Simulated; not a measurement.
**What Pb2C (model cell, started as antifluorite) distorts into**

Wanted: the energy along a soft mode of Pb2C (model cell, started as antifluorite) and the structure at the end.

Main program and level: unnamed code; DFT PBEsol, scalar-relativistic, plane waves, PAW; PAW set soft_1.

The structure was built from a prototype and need not be the compound's stable phase.

**1. The starting structure**

The structure is cubic, space group Fm-3m (No. 225). Conventional cell: a = 6.489 Å, b = 6.489 Å, c = 6.489 Å, α = 90.00°, β = 90.00°, γ = 90.00°. Nearest to C lie 8 Pb at 2.81 Å. Nearest to Pb lie 4 C at 2.81 Å. Farther neighbours are not listed.

Structure file:

```cif
data_structure
_symmetry_space_group_name_H-M 'P 1'
_symmetry_Int_Tables_number 1
_cell_length_a 4.5887
_cell_length_b 4.5887
_cell_length_c 4.5887
_cell_angle_alpha 60.000
_cell_angle_beta 60.000
_cell_angle_gamma 60.000
_cell_volume 68.32
loop_
_atom_site_label
_atom_site_type_symbol
_atom_site_fract_x
_atom_site_fract_y
_atom_site_fract_z
_atom_site_occupancy
C1 C 0.00000 0.00000 0.00000 1
Pb2 Pb 0.25000 0.25000 0.25000 1
Pb3 Pb 0.75000 0.75000 0.75000 1
```

**2. The dispersion**

The cell comes from relaxations at this level that are not shown. Stability and thermal properties need the whole zone. Linear response on a 4×4×4 q mesh gives force constants as far as a supercell of that size would.

Input file input.yaml:

```yaml
crystal:
  lattice:
    - [0.0, 3.244667677, 3.244667677]
    - [3.244667677, 0.0, 3.244667677]
    - [3.244667677, 3.244667677, 0.0]
  atoms:
    - { symbol: C, position: [0.0, 0.0, 0.0] }
    - { symbol: Pb, position: [0.25, 0.25, 0.25] }
    - { symbol: Pb, position: [0.75, 0.75, 0.75] }
kpoints:
  mp_grid: { grid: [12, 12, 12] }
hamiltonian:
  xc: pbesol
  pseudopotentials: { kind: paw, paw: { folder: soft_1 }, xc_functional: pbe }
scf:
  occupations: { method: methfessel_paxton, width: 0.2 }
output:
  eigenvalues: true
phonons:
  method: dfpt
  qmesh: [4, 4, 4]
  temperatures: { t_max: 1000, t_step: 50 }
  qpath:
    path:
      - [[0.0, 0.0, 0.0], [0.5, 0.0, 0.5], [0.625, 0.25, 0.625]]
      - [[0.375, 0.375, 0.75], [0.0, 0.0, 0.0], [0.5, 0.5, 0.5], [0.5, 0.25, 0.75], [0.5, 0.0, 0.5]]
    npoints: 10
```

The run is started by

```sh
$ dft run input.yaml --threads 4 --pin off --max-ram 10240MiB --backend cpu --events-out ev --progress --plain --runs-dir out
```

Numbers of over 12 decimals in the logs are rounded to 6 here.

The program printed:

```text
Warning: phonons: the dynamical matrix that this run interpolates holds no multipole term above the dipole-dipole one, and a site of this crystal is no centre of inversion, so its interpolated transverse optical and acoustic branches and sound speeds can stay off near Gamma, and the density of states and the thermodynamics with them. What a run solves at a wave vector of phonons.qpoints, Gamma apart, where the deck admits one, is free of this, and under fd what a larger phonons.supercell samples
Engine: dft, aarch64-unknown-linux-gnu
Pseudopotentials: kind: paw
Pseudopotential: C, paw, valence charge 4, recommended cutoff 420 eV (normal), soft_1/C.paw
Pseudopotential: Pb, paw, valence charge 14, recommended cutoff 420 eV (normal), soft_1/Pb.paw
Functional definition: PBEsol
  exchange = pbesol_x
  correlation = pbesol_c
Crystal: 3 atoms, lattice volume = 68.319 Å³
Basis set: ecut = 420 eV, 1363 PW (Γ), exchange–correlation on 64×64×64 points (8 copies of the dense FFT grid, shifted against one another)
Bands: 20, of which v1, the nominal top of the filled ones, is band 16 counted from 1 (15 counted from 0)
Symmetry: 48 space group operations
k-points: 72 of 1728
Non-local potential: C, projectors of the file, l = 0: 2, l = 1: 2, l = 2: 1
Non-local potential: Pb, projectors of the file, l = 0: 2, l = 1: 2, l = 2: 2, l = 3: 1
PAW form: soft (Blöchl's): semilocal exchange-correlation on the pseudo side does not see the compensation charge
PAW frozen core: C, regenerated for the run's functional, and the local potential with it (the file was generated under x = pbe(κ = 0.804, μ = 0.219515), c = pbe(β = 0.066725))
PAW frozen core: Pb, regenerated for the run's functional, and the local potential with it (the file was generated under x = pbe(κ = 0.804, μ = 0.219515), c = pbe(β = 0.066725))
PAW one-centre angular grid: C, 110 points (default); XC on 64 Gauss nodes
PAW one-centre angular grid: Pb, 590 points (default); XC on 64 Gauss nodes
Initial density: superposition of atomic densities (chi_scale 0.1, normalization cell, long waves kept (reshape's long-wave potential 0.00 eV rms))
Initial wavefunctions: pseudopotential atomic-orbital guess
Functional: x = pbesol(κ = 0.804, μ = 0.123457), c = pbesol(β = 0.046)
SCF iter   1: F=—  HF=-23757.643038 eV  |F-HF|=—  |Δ(HF+E_count)|=         —  Δρ=5.13e-2  dr2=4.48e0  ethr=3.10e-3  ⟨swp⟩=5.9  Hψ=7086  notcnv=0
preconditioner: auto → Kerker (q_TF=auto, 2.404 Å⁻¹)  [metal: Δε(μ)=0.049 eV  Ē_g=14.590 eV  σ=0.200 eV  W_gap=0.20  n_scr=14 (ndim 8)  ℏωp=25.4 eV  f_vac=0.000  D(μ)=0.32/eV (n_scr^D=0)]
SCF iter   2: F=—  HF=-23757.125285 eV  |F-HF|=—  |Δ(HF+E_count)|=   5.18e-1  S|Δr|=    0.00e0  Δρ=2.84e-2  dr2=1.48e0  ethr=3.10e-3  ⟨swp⟩=1.9  Hψ=2215  notcnv=0
preconditioner: auto → none  [insulator: Δε(μ)=0.157 eV  Ē_g=14.755 eV  σ=0.200 eV  W_gap=0.60  n_scr=14 (ndim 8)  ℏωp=25.4 eV  f_vac=0.000  D(μ)=0.33/eV (n_scr^D=0)  ε∞_Penn≈4.0]
SCF iter   3: F=—  HF=-23756.846230 eV  |F-HF|=—  |Δ(HF+E_count)|=   2.79e-1  S|Δr|=    0.00e0  Δρ=1.80e-3  dr2=1.22e-3  ethr=3.10e-3  ⟨swp⟩=2.0  Hψ=1916  notcnv=0
SCF iter   4: F=—  HF=-23756.848368 eV  |F-HF|=—  |Δ(HF+E_count)|=   2.14e-3  S|Δr|=    0.00e0  Δρ=4.49e-4  dr2=1.01e-4  ethr=3.81e-6  ⟨swp⟩=2.3  Hψ=3107  notcnv=0
SCF iter   5: F=—  HF=-23756.848407 eV  |F-HF|=—  |Δ(HF+E_count)|=   3.89e-5  S|Δr|=    0.00e0  Δρ=1.86e-4  dr2=1.80e-5  ethr=3.14e-7  ⟨swp⟩=2.0  Hψ=2596  notcnv=0
SCF iter   6: F=—  HF=-23756.848403 eV  |F-HF|=—  |Δ(HF+E_count)|=   4.02e-6  S|Δr|=    0.00e0  Δρ=1.64e-5  dr2=1.05e-7  ethr=5.62e-8  ⟨swp⟩=2.0  Hψ=2542  notcnv=0
SCF iter   7: F=—  HF=-23756.848407 eV  |F-HF|=—  |Δ(HF+E_count)|=   3.59e-6  S|Δr|=    0.00e0  Δρ=3.29e-6  dr2=4.26e-9  ethr=3.27e-10  ⟨swp⟩=2.0  Hψ=1689  notcnv=0
SCF iter   8: F=-23756.848407 eV  HF=-23756.848407 eV  |F-HF|=0.00e0  |Δ(HF+E_count)|=  3.09e-10  S|Δr|=    0.00e0  Δρ=1.49e-7  dr2=8.71e-12  ethr=1.00e-12  ⟨swp⟩=6.4  Hψ=9435  notcnv=0
SCF 1 converged in 8 iterations: F = -23756.848407 eV  dr2 = 8.71e-12
  greatest PAW one-centre occupation: 0.979 electrons in one spin orbital (limit 2), on the Pb atom at site 2 (counted from 0), in its partial waves of l = 2
Initial density: read from a saved state, or passed on in memory by an earlier SCF of this step, an earlier step, the calling program or the single point that the run made first
iter 1 solved again at ethr=8.00e-8 eV; its pass at ethr=3.10e-3 eV (dr2=2.56e-5 eV) is discarded
SCF iter   1: F=—  HF=-23756.848407 eV  |F-HF|=—  |Δ(HF+E_count)|=         —  Δρ=4.76e-7  dr2=8.34e-11  ethr=8.00e-8  ⟨swp⟩=3.3  Hψ=11771  notcnv=0
eigensolver tolerance schedule: the retry pair's looser diagonalisation over-reported the residual by 306870.33 of it (diagonalisation noise at an unbounded share of the residual, at the tolerance the schedule requests for it); recorded, not acted on — ethr = c·dr2/N_el stays at c = 1.0e-1
preconditioner: auto → Kerker (q_TF=auto, 2.404 Å⁻¹)  [metal: Δε(μ)=0.077 eV  Ē_g=15.028 eV  σ=0.200 eV  W_gap=0.31  n_scr=14 (ndim 8)  ℏωp=25.4 eV  f_vac=0.005  D(μ)=0.35/eV (n_scr^D=0)]
SCF iter   2: F=—  HF=-23756.848407 eV  |F-HF|=—  |Δ(HF+E_count)|=   4.28e-7  S|Δr|=    0.00e0  Δρ=2.52e-7  dr2=2.74e-11  ethr=1.00e-12  ⟨swp⟩=3.9  Hψ=3908  notcnv=0
SCF iter   3: F=—  HF=-23756.848407 eV  |F-HF|=—  |Δ(HF+E_count)|=  7.28e-12  S|Δr|=    0.00e0  Δρ=1.71e-7  dr2=1.27e-11  ethr=1.00e-12  ⟨swp⟩=3.8  Hψ=4205  notcnv=0
SCF iter   4: F=-23756.848407 eV  HF=-23756.848407 eV  |F-HF|=1.46e-11  |Δ(HF+E_count)|=  3.64e-12  S|Δr|=    0.00e0  Δρ=3.07e-8  dr2=7.52e-13  ethr=1.00e-12  ⟨swp⟩=2.7  Hψ=2937  notcnv=0
SCF 2 converged in 4 iterations: F = -23756.848407 eV  dr2 = 7.52e-13
phonons: the bands overlap, so this run is a metal and interpolates without the dipole-dipole term. If the crystal is really an insulator or semiconductor, its LO-TO splitting is missing
NSCF: frozen V_eff on 72 k-points
NSCF: frozen V_eff on 163 k-points
DFPT response loops at q = (0, 0, 0) (fractional): preconditioner auto → Kerker (q_TF=auto, 2.404 Å⁻¹) (partly filled bands, converged f_vac=0.005); β = 1.00, the filter's whole step (`scf.mixing.beta` (0.50) is not read by the response loops under this deck's `scf.mixing.preconditioner`; to damp them name `kerker` or `kerker_dos`, under which they read `scf.mixing.beta`, and type it under 1.00, their step now; both keys bind the ground state too); Broyden in place of MSR1
NSCF: frozen V_eff on 1872 k-points
DFPT response loops at q = (0, 0, 0.25) (fractional): mixed as the last ones told, above
NSCF: frozen V_eff on 952 k-points
DFPT response loops at q = (0, 0, -0.5) (fractional): mixed as the last ones told, above
NSCF: frozen V_eff on 1020 k-points
DFPT response loops at q = (0, 0.25, 0.25) (fractional): mixed as the last ones told, above
NSCF: frozen V_eff on 3456 k-points
DFPT response loops at q = (0, 0.25, -0.5) (fractional): mixed as the last ones told, above
NSCF: frozen V_eff on 1872 k-points
DFPT response loops at q = (0, 0.25, -0.25) (fractional): mixed as the last ones told, above
NSCF: frozen V_eff on 560 k-points
DFPT response loops at q = (0, -0.5, -0.5) (fractional): mixed as the last ones told, above
NSCF: frozen V_eff on 1020 k-points
DFPT response loops at q = (0.25, -0.5, -0.25) (fractional): mixed as the last ones told, above
SCF converged after 8 iterations
Stability not checked: this state was not tested for a lower state beside it, because cold or Methfessel-Paxton smearing, or corrected tetrahedra, fill the levels in a way that the test cannot read (fill_not_monotonic; see scf.lower_state_search)
Free energy (F): -23756.848407 eV
Harris-Foulkes:  -23756.848407 eV  (|F-HF|=0.00e0)
Internal energy: -23756.850448 eV  (E = F + TS)
E sigma→0 (E₀):  -23756.848917 eV
Entropy (-TS):   0.002041 eV (0.680 meV/atom)
Fermi energy:    10.672386 eV
--- Per-component energies (eV) ---
  E_band       = -61.525225
  E_kinetic    = 662.275756
  E_local      = -2069.174671  (includes V_loc(G=0)·N_el)
  E_nonlocal   = 640.765230
  E_hartree    = 790.941372
  E_xc         = -453.481805
  E_vxc        = -331.796380  (∫ρ·V_xc dr)
  E_paw        = -20579.646415  (= ΣΔE_a)
  E_vpaw       = -545.477891  (= ΣTr[D̂ρ^β])
  E_aug_tail   = -0.000010  (compensation charges beyond the density's cutoff)
  E_ewald      = -2748.675347
  E_core_change = 0.145441  (= ΣΔE_core)
  E_smearing   = 0.002041  (= −TS)
  E_closure    = 0.000000  (closes the sum)
  Σ components = -23756.848407   (vs F -23756.848407, Δ=0.00e0)
--- Band table (eV; the first three rows and the last of 72) ---
  k-point 0: bands = [... 12 lower, 6.1948, 9.5047, 9.5047, 9.5047, 10.3977, 10.3977, 10.3977, 15.6310]
  k-point 1: bands = [... 12 lower, 5.9121, 9.2437, 9.3353, 9.3353, 10.6142, 10.6142, 11.1189, 15.2697]
  k-point 2: bands = [... 12 lower, 5.2521, 9.0519, 9.0519, 9.3213, 11.0097, 11.0097, 12.1380, 14.8937]
  k-point 71: bands = [... 12 lower, 2.0044, 6.0769, 10.0427, 10.0427, 10.5122, 12.1116, 14.7621, 14.7621]
--- Phonons (Γ-DFPT): 2 representative perturbations + reference (Σ response iterations 7) ---
  ASR residual: 1.227e-4 → 0.000e0 eV/Å²; symmetrization residual: 1.415e-6 eV/Å²
  ASR residual per site (eV/Å²): 1.23e-4 2.37e-5 2.37e-5
  Γ frequencies (cm⁻¹): 0.00 0.00 0.00 100.35 100.35 100.35 121.37 121.37 121.37
--- Phonons (arbitrary-q DFPT): 8 irreducible q on the 4×4×4 mesh ---
  q = [0.0000, 0.0000, 0.0000] (star 1, of the zone-centre solve; hermiticity 7.09e-7, symmetrization 3.88e-12): -0.00 0.00 0.00 100.35 100.35 100.35 121.37 121.37 121.37
  q = [0.0000, 0.0000, 0.2500] (star 8, 2 solved perturbations on 936 of 1728 k-point pairs; hermiticity 4.82e-7, symmetrization 1.35e-12): 33.66 33.66 49.65 91.12 91.12 92.12 135.23 135.23 225.37
  q = [0.0000, 0.0000, -0.5000] (star 4, 2 solved perturbations on 476 of 1728 k-point pairs; hermiticity 2.69e-6, symmetrization 8.76e-7): 64.49 64.49 70.77 70.77 70.96 84.23 129.67 129.67 170.97
  q = [0.0000, 0.2500, 0.2500] (star 6, 4 solved perturbations in 1608 linear systems a pass and spin channel, the states on 510 of 1728 k-point pairs; hermiticity 9.19e-7, symmetrization 3.21e-13): -20.77 -20.77 67.56 79.22 99.53 99.53 129.83 129.83 225.72
  q = [0.0000, 0.2500, -0.5000] (star 24, 4 solved perturbations in 5328 linear systems a pass and spin channel, the states on 1728 of 1728 k-point pairs; hermiticity 2.82e-7, symmetrization 9.12e-10): 29.86 30.80 35.17 87.70 91.13 97.61 103.63 122.16 205.16
  q = [0.0000, 0.2500, -0.2500] (star 12, 4 solved perturbations in 2892 linear systems a pass and spin channel, the states on 936 of 1728 k-point pairs; hermiticity 3.51e-7, symmetrization 3.95e-12): -18.07 63.53 67.52 68.03 78.38 102.78 139.43 171.01 179.68
  q = [0.0000, -0.5000, -0.5000] (star 3, 4 solved perturbations in 886 linear systems a pass and spin channel, the states on 280 of 1728 k-point pairs; hermiticity 8.06e-8, symmetrization 3.94e-9): -24.27 5.97 5.97 61.05 61.05 100.04 100.04 110.44 231.60
  q = [0.2500, -0.5000, -0.2500] (star 6, 4 solved perturbations in 1544 linear systems a pass and spin channel, the states on 510 of 1728 k-point pairs; hermiticity 6.20e-6, symmetrization 2.32e-6): -81.14 -23.21 -8.61 69.13 69.13 107.80 112.25 178.22 178.22
  sum rule: each row above includes the acoustic sum rule's correction from the zone centre's row sums; it moved no ω² by more than (1.67 cm⁻¹)²
  mesh force constants: q→R imaginary residual 8.35e-18; ASR residual 1.227e-4 → 0.000e0 eV/Å²; symmetrization residual 1.332e-15 eV/Å²
  interpolated dispersion: 62 rows × 9 modes
  density of states and harmonic sums: on the 20×20×20 q-mesh, interpolated from the force constants of a 4×4×4 supercell (no non-analytic term)
  largest difference from the sums on the solved wave vectors: F 2.05e-2 eV, S 2.25e-5 and C_V 1.48e-6 eV/K
  zero-point energy: 0.050137 eV/cell   skipped modes (ω ≤ 0): 214, of them read as no rigid motion or as one in doubt: 211 (7.669e-1 modes/cell left out, lowest -81.14 cm⁻¹)   left out of the sums: 8.53e-2 of the cell's modes: C_V's classical limit lies that fraction below 3 k_B per atom; for a crystal, a wire or a layer, F and S can be off by more, and a phonons.interpolated_qmesh denser along its periods is the remedy for the sampling
```

Run time: 10 min. Hardware: 4 threads of Arm Neoverse V2, shared host; peak memory 5.2 GiB; 41 min of CPU time.

This step gave:

| Property | Result |
| --- | --- |
| volume per atom | 22.77 Å³ |
| gap on the k-mesh | 0 eV |
| sum-rule residual before enforcement | 1.23e-4 eV/Å² |
| lowest frequency on the path | -81.14 cm⁻¹ |
| point group | m-3m |
| highest frequency on the path or at a solved wavevector | 234.2 cm⁻¹ |
| highest optical mode at the zone centre (no LO-TO term) | 121.4 cm⁻¹ |
| lowest optical zone-centre mode | 100.3 cm⁻¹ |
| lowest mode on the q mesh (acoustic modes at Γ apart) | -81.14 cm⁻¹ |

Frequencies (cm⁻¹) solved at each irreducible wavevector; negative means imaginary. Frequencies by wavevector, by row:

```tsv
q in reciprocal lattice units	star	mode 1	mode 2	mode 3	mode 4	mode 5	mode 6	mode 7	mode 8	mode 9
0 0 0	1	0	0	0	100.3	100.3	100.3	121.4	121.4	121.4
0 0 0.25	8	33.7	33.7	49.6	91.1	91.1	92.1	135.2	135.2	225.4
0 0 -0.5	4	64.5	64.5	70.8	70.8	71	84.2	129.7	129.7	171
0 0.25 0.25	6	-20.8	-20.8	67.6	79.2	99.5	99.5	129.8	129.8	225.7
0 0.25 -0.5	24	29.9	30.8	35.2	87.7	91.1	97.6	103.6	122.2	205.2
0 0.25 -0.25	12	-18.1	63.5	67.5	68	78.4	102.8	139.4	171	179.7
0 -0.5 -0.5	3	-24.3	6	6	61	61	100	100	110.4	231.6
0.25 -0.5 -0.25	6	-81.1	-23.2	-8.6	69.1	69.1	107.8	112.2	178.2	178.2
```

Interpolated from a 4×4×4 q mesh. Phonon branches along the path, in cm⁻¹:

```tsv
point	branch 1	branch 2	branch 3	branch 4	branch 5	branch 6	branch 7	branch 8	branch 9
Γ	0	0	0	100	100	100	121	121	121
halfway	-21	-21	68	79	100	100	130	130	226
X	-24	6	6	61	61	100	100	110	232
halfway	-24	18	20	64	64	98	99	114	225
U	-23	36	37	77	77	96	100	120	209
jump to K	-23	36	37	77	77	96	100	120	209
halfway	-14	49	65	81	81	101	139	161	214
Γ	0	0	0	100	100	100	121	121	121
halfway	34	34	50	91	91	92	135	135	225
L	64	64	71	71	71	84	130	130	171
halfway	32	34	58	72	82	99	108	163	168
W	-81	-23	-9	69	69	108	112	178	178
halfway	-43	-24	2	37	92	103	111	113	219
X	-24	6	6	61	61	100	100	110	232
```

The phonon branches as a text plot (rows in cm⁻¹):

```
    228 |      *********                    **                ***
    214 |    **         ***     **         *  *              *
    201 |                  *   *  **           *            *
    188 |   *               *             *                *
    175 |                    **     *           ***    ****
    162 |  *                   **        *         *****   *
    149 |                   *    ***                *
    136 | ******             *****  **  *  *********        *
    123 |**             *****     *********        **        *
    109 |       * ******   *                         ************
     96 |*************************************      ****      ***
     83 |   ****  **      ***** **           **********     **
     70 |    ***    *  ***  *****              *************   **
     57 |   *   *    **     *  * *           **** **  *    **  **
     44 |        *         *    ****       ****     ** *     *
     31 |  *            ***       ***     ***         **      *
     17 | *       **   *            **  ***            **      *
      4 |*           **              ****               *     ***
     -9 | ***       *           ******                   *****
    -22 |    *******************                         ********
    -35 |                                               *
    -48 |
    -61 |                                                    *
    -75 |                                                ****
         Γ           X  U|K            Γ         L        W     X
```

Symmetry leaves 8 wavevectors to solve. The lowest mode among them, the acoustic zeros apart, lies at q = (0.25, -0.5, -0.25) and is imaginary, 81.1i cm⁻¹, so the energy falls along it.

**3. The mode frozen in, largest atomic shift 0 Å**

The mode followed lies at q = (0, -0.5, -0.5) with frequency 24.3i cm⁻¹, one of the unstable modes though not the softest. At small amplitude the distorted cell has space group no. 137 by a symmetry search on the positions. The undistorted cell that holds it gives the zero of energy on the same k mesh.

System of this step: Pb2C (model cell, started as antifluorite). It takes space group Fm-3m (No. 225, cubic). Conventional cell: a = 6.489 Å, b = 6.489 Å, c = 6.489 Å, α = 90.00°, β = 90.00°, γ = 90.00°. C has 8 Pb at 2.81 Å nearest. Nearest to Pb lie 4 C at 2.81 Å. Farther neighbours are not listed.

input.yaml, the sections that differ from step 2:

```yaml
crystal:
  lattice:
    - [0.0, -3.244667677, -3.244667677]
    - [0.0, 3.244667677, -3.244667677]
    - [6.4893353541, 0.0, 0.0]
  atoms:
    - { symbol: C, position: [0.0, 0.0, 0.0] }
    - { symbol: C, position: [0.5, 0.5, 0.5] }
    - { symbol: Pb, position: [0.0, 0.5, 0.75] }
    - { symbol: Pb, position: [0.5, 0.0, 0.25] }
    - { symbol: Pb, position: [0.0, 0.5, 0.25] }
    - { symbol: Pb, position: [0.5, 0.0, 0.75] }
kpoints:
  mp_grid: { grid: [8, 8, 6] }
output:
  forces: true
  stress: true
  eigenvalues: true
# hamiltonian, scf: as in step 2
# phonons: removed
```

The program printed:

```text
[...]
Crystal: 6 atoms, lattice volume = 136.638 Å³
Basis set: ecut = 420 eV, 2701 PW (Γ), exchange–correlation on 64×64×90 points (8 copies of the dense FFT grid, shifted against one another)
Bands: 39, of which v1, the nominal top of the filled ones, is band 32 counted from 1 (31 counted from 0)
Symmetry: 32 space group operations
[...]
k-points: 60 of 384
[...]
k-point 0: bands = [... 28 lower, 8.7267, 9.5043, 9.5056, 9.5056, 10.3973, 10.3973, 10.3987, 12.1574, ... 3 higher]
  k-point 1: bands = [... 28 lower, 8.8949, 9.0197, 9.0197, 9.5869, 10.8896, 10.8896, 11.0157, 12.0623, ... 3 higher]
  k-point 2: bands = [... 28 lower, 8.3073, 8.3073, 9.3351, 9.7539, 11.6454, 11.6454, 11.9101, 12.4968, ... 3 higher]
  k-point 59: bands = [... 28 lower, 10.0435, 10.0435, 10.0435, 10.0435, 10.5120, 10.5120, 12.1116, 12.1116, ... 3 higher]
[key lines of the parts left out:]
SCF converged after 8 iterations
Free energy (F): -47513.698602 eV
Fermi energy:    10.709874 eV
P = ⅓ Tr σ = 0.0396 GPa (0.396 kbar)
```

Run time: 4.6 s. Hardware: 4 threads; peak memory 0.62 GiB.

This step gave:

```yaml
pressure: 0.03959 GPa
energy_from_the_undistorted_cell: 0 meV/atom
```

The run ends at a pressure of 0.04 GPa.

(Continued in part 2 of 3.)

[Logs are printed without paths, hosts, clocks, repeated set-up lines and the standing remarks that a program may print on its own settings, such as how far it seeks lower states.]

[Hosts, paths, dates, database ids (printed as entryN), source tags and the programs' standing remarks are cut or masked in the printed files.]
